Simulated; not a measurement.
# Simulated STM of 1T-SnSe2, 2 layers, AB, part 4 of 4

What would an STM show on 1T-SnSe2, 2 layers, AB at several biases?

Plane-wave DFT, r2SCAN-D4, built-in PAW (the session's first sound run).

So far, decay constant at -1.5 V (Å⁻¹): step 3 (band densities for the images, r2SCAN-D4) 1.48; step 4 (another functional: hamiltonian.xc = "pbe") 1.43; step 5 (another functional: hamiltonian.xc = "lda") 1.45.

## (6) Another functional: hamiltonian.xc = "hse06" (continued)

Level of this step: plane-wave DFT, HSE06, built-in PAW; Tersoff-Hamann images, but for the change named below.

Tip height over the top atom over a1 and a2. Constant current at the density 9.676e-05 e/Å^3, sample bias -1.5 V.

Ten even steps from '0' (2.59 Å) to '9' (3.25 Å):
```
001123345556666655543321100
011223344555555554433221100
112223334444444443332221111
222223333444444333322222222
333333333333333333333333333
433333332222223333333444444
444333322222223333444555555
554433222222223344555566655
555443222222234455566666666
655443222222344556677777776
665443222223445667778888777
665443222234456677888888877
765443222344567788889988887
765443333445677888999998887
665433333456678899999999887
655433334556788999999999887
654333334567788999999998877
554333345567889999999998876
543323345677889999999988776
433223345678899999999988765
432223455678899999999887655
322223456678889999988876654
211123456678888998888766543
111123456677888888877665432
000123455677788887776554321
000123455667777777665543210
000123445566677666554432100
```
Columns: a1 from 0 to 0.963; rows upwards: a2 from 0 to 0.963.

The gap is 1.24 eV.

## (7) The same run with other settings

This step: plane-wave DFT, r2SCAN-D4, built-in PAW; Tersoff-Hamann images.

A run with a changed input: it repeats the earlier run that gave the images with kpoints.mp_grid.grid from [18, 18, 1] to [5, 5, 1]; its output block differs too.

The input, input.yaml:

```yaml
crystal:
  lattice:
    - [3.826030145, 0.0, 0.0]
    - [-1.9130150725, 3.3134393012, 0.0]
    - [0.0, 0.0, 26.5325328368]
  atoms:
    - { symbol: Se, position: [0.6666666667, 0.3333333333, 0.3203614239] }
    - { symbol: Sn, position: [0.0, 0.0, 0.3796646351] }
    - { symbol: Se, position: [0.3333333333, 0.6666666667, 0.4389625107] }
    - { symbol: Se, position: [0.0, 0.0, 0.5610374893] }
    - { symbol: Sn, position: [0.3333333333, 0.6666666667, 0.6203353649] }
    - { symbol: Se, position: [0.6666666667, 0.3333333333, 0.6796385761] }
kpoints:
  mp_grid: { grid: [5, 5, 1] }
hamiltonian:
  xc: r2scan
  dispersion: d4
scf:
  occupations: { method: fermi_dirac, width: 0.05 }
  convergence: { dr2_threshold: 1.0e-09 }
  n_extra_bands: 13
efield:
  axis: 3
  dipole_correction: true
  ramp_position: 0.97
  ramp_width: 0.06
output:
  band_densities: [{ e_range: [-1.5, 0] }, { e_range: [0, 1.5] }]
  write_potential: true
  write_density: true
  volumetric_format: npy
```

On the command line:

```bash
$ dft run input.yaml --threads 4 --pin off --max-ram 12288MiB --backend cpu --events-out ev --progress --plain --runs-dir out
```

Numbers of over 12 decimals in the logs are rounded to 6 here.

Output:

```text
[...]
Crystal: 6 atoms, lattice volume = 336.361 Å³
Basis set: ecut = 500 eV, 8407 PW (Γ), exchange–correlation on 120×120×800 points (64 copies of the dense FFT grid, shifted against one another)
Bands: 59, of which v1, the nominal top of the filled ones, is band 46 counted from 1 (45 counted from 0)
Symmetry: 6 space group operations
k-points: 5 of 25 (time reversal used)
[...]
SCF iter   1: F=—  HF=-33992.839083 eV  |F-HF|=—  |Δ(HF+E_count)|=         —  Δρ=4.45e-3  dr2=1.21e-1  dr2_τ=1.46e-2  ethr=1.77e-3  p=0.000 e·Å  D=3.24e-14 V/Å  ΔV_dip=-0.00 eV  dr2_dipole=4.34e-7  V_vac-E_F(+/−)=5.69/5.69 eV  ⟨swp⟩=6.8  Hψ=1212  notcnv=0  defer=11
[...]
SCF iter  14: F=-33992.870210 eV  HF=-33992.870210 eV  |F-HF|=7.28e-12  |Δ(HF+E_count)|=  8.37e-10  Δρ=5.72e-8  dr2=7.08e-11  dr2_τ=3.41e-13  ethr=1.00e-12  p=0.000 e·Å  D=1.77e-7 V/Å  ΔV_dip=-0.00 eV  dr2_dipole=7.74e-13  V_vac-E_F(+/−)=5.76/5.76 eV  ⟨swp⟩=3.2  Hψ=722  notcnv=0
SCF 1 converged in 14 iterations: F = -33992.870210 eV  dr2 = 7.08e-11
[...]
SCF converged after 14 iterations
[...]
Free energy (F): -33992.870210 eV
[...]
Internal energy: -33992.870202 eV  (E = F + TS)
E sigma→0 (E₀):  -33992.870206 eV
Entropy (-TS):   -0.000008 eV (-0.001 meV/atom)
Fermi energy:    0.688130 eV
Dipole field:    D = -0.000001 V/Å  (p = -0.000001 e·Å, saw-weighted, corrected)
Work function:   Φ+ = 5.7584 eV   Φ− = 5.7584 eV
[...]
--- Band table (eV; the first three rows and the last of 5) ---
  k-point 0: bands = [... 42 lower, -0.0229, -0.0229, 0.0334, 0.0334, 1.9393, 2.6091, 3.7523, 3.7618, ... 9 higher]
  k-point 1: bands = [... 42 lower, -1.0655, -0.3292, 0.0084, 0.1136, 2.5841, 2.6543, 4.5155, 4.8973, ... 9 higher]
  k-point 2: bands = [... 42 lower, -0.8443, -0.3083, -0.2622, -0.1188, 1.2516, 1.5927, 4.6943, 4.8517, ... 9 higher]
  k-point 4: bands = [... 42 lower, -0.9299, -0.9161, -0.6093, -0.3952, 2.0150, 2.3522, 5.5373, 5.6844, ... 9 higher]
--- Band densities, each state counted as filled ---
  window                                       electrons  max residual (eV)  cut levels
  e_range: [-1.5, 0]                            5.520000             1.1e-6           0
  e_range: [0, 1.5]                             1.520000             2.2e-5           0
```

It took 9.7 s on 4 threads of Intel Xeon Platinum 8375C at 2.90GHz (Ice Lake), shared host; peak memory 1.3 GiB.

```csv
quantity,this run,earlier run,difference
decay constant at -1.5 V (Å⁻¹),1.471,1.480,-0.0088
"corrugation at -1.5 V, setpoint from 3 Å (Å)",0.7009,0.5825,0.12
decay constant at +1.5 V (Å⁻¹),1.223,1.398,-0.17
"corrugation at +1.5 V, setpoint from 3 Å (Å)",0.1643,0.2921,-0.13
```

What moves beyond 0.01 in its unit (for the dipole 0.5 % and 5e-5 e·Å, for corrugations under 0.1 Å a tenth of their size): decay constant at +1.5 V (-0.174 Å⁻¹), corrugation at +1.5 V, setpoint from 3 Å (-0.128 Å) and corrugation at -1.5 V, setpoint from 3 Å (+0.118 Å).

The change shows in the results, which are not taken further.

## (8) Outcome

```
filled states, sample bias -1 V, setpoint the mean density at 3 Å   : corrugation 0.64 Å, highest over Se
filled states, sample bias -1 V, setpoint the mean density at 5 Å   : corrugation 0.20 Å, highest over Se
filled states, sample bias -1.5 V, setpoint the mean density at 3 Å : corrugation 0.58 Å, highest over Se
filled states, sample bias -1.5 V, setpoint the mean density at 5 Å : corrugation 0.21 Å, highest over Se
filled states, sample bias -2.5 V, setpoint the mean density at 3 Å : corrugation 0.48 Å, highest over Se
filled states, sample bias -2.5 V, setpoint the mean density at 5 Å : corrugation 0.17 Å, highest over Se
empty states, sample bias +1 V, setpoint the mean density at 3 Å    : corrugation 0.39 Å, highest 2.2 Å off the nearest upper atom (Se)
empty states, sample bias +1 V, setpoint the mean density at 5 Å    : corrugation 0.39 Å, highest 2.2 Å off the nearest upper atom (Se)
empty states, sample bias +1.5 V, setpoint the mean density at 3 Å  : corrugation 0.29 Å, highest 2.2 Å off the nearest upper atom (Se)
empty states, sample bias +1.5 V, setpoint the mean density at 5 Å  : corrugation 0.29 Å, highest 2.2 Å off the nearest upper atom (Se)
empty states, sample bias +2.5 V, setpoint the mean density at 3 Å  : corrugation 0.13 Å, highest over Se
empty states, sample bias +2.5 V, setpoint the mean density at 5 Å  : corrugation 0.023 Å, highest over Se
```

**Reading.** The bright spots lie over Se in the filled states and over a site between the upper atoms or, by bias and height, over Se in the empty states, with corrugations from 0.023 to 0.64 Å. Between 3 and 5 Å the density falls as exp(−2κz) with κ from 1.12 to 1.48 Å⁻¹, so the current drops by a factor of 9.4 to 19 per ångström. Biases count from the Fermi level of the run, which lies in the gap, so windows that don't reach a band edge give no image. The Tersoff-Hamann model takes an s-wave tip and leaves out forces between tip and sample. Spin-orbit coupling is left out, which matters for the bands of elements this heavy.

[Logs are printed without paths, hosts, clocks, repeated set-up lines and the standing remarks that a program may print on its own settings, such as how far it seeks lower states.]

[Hosts, paths, dates, database ids (printed as entryN), source tags and the programs' standing remarks are cut or masked in the printed files.]
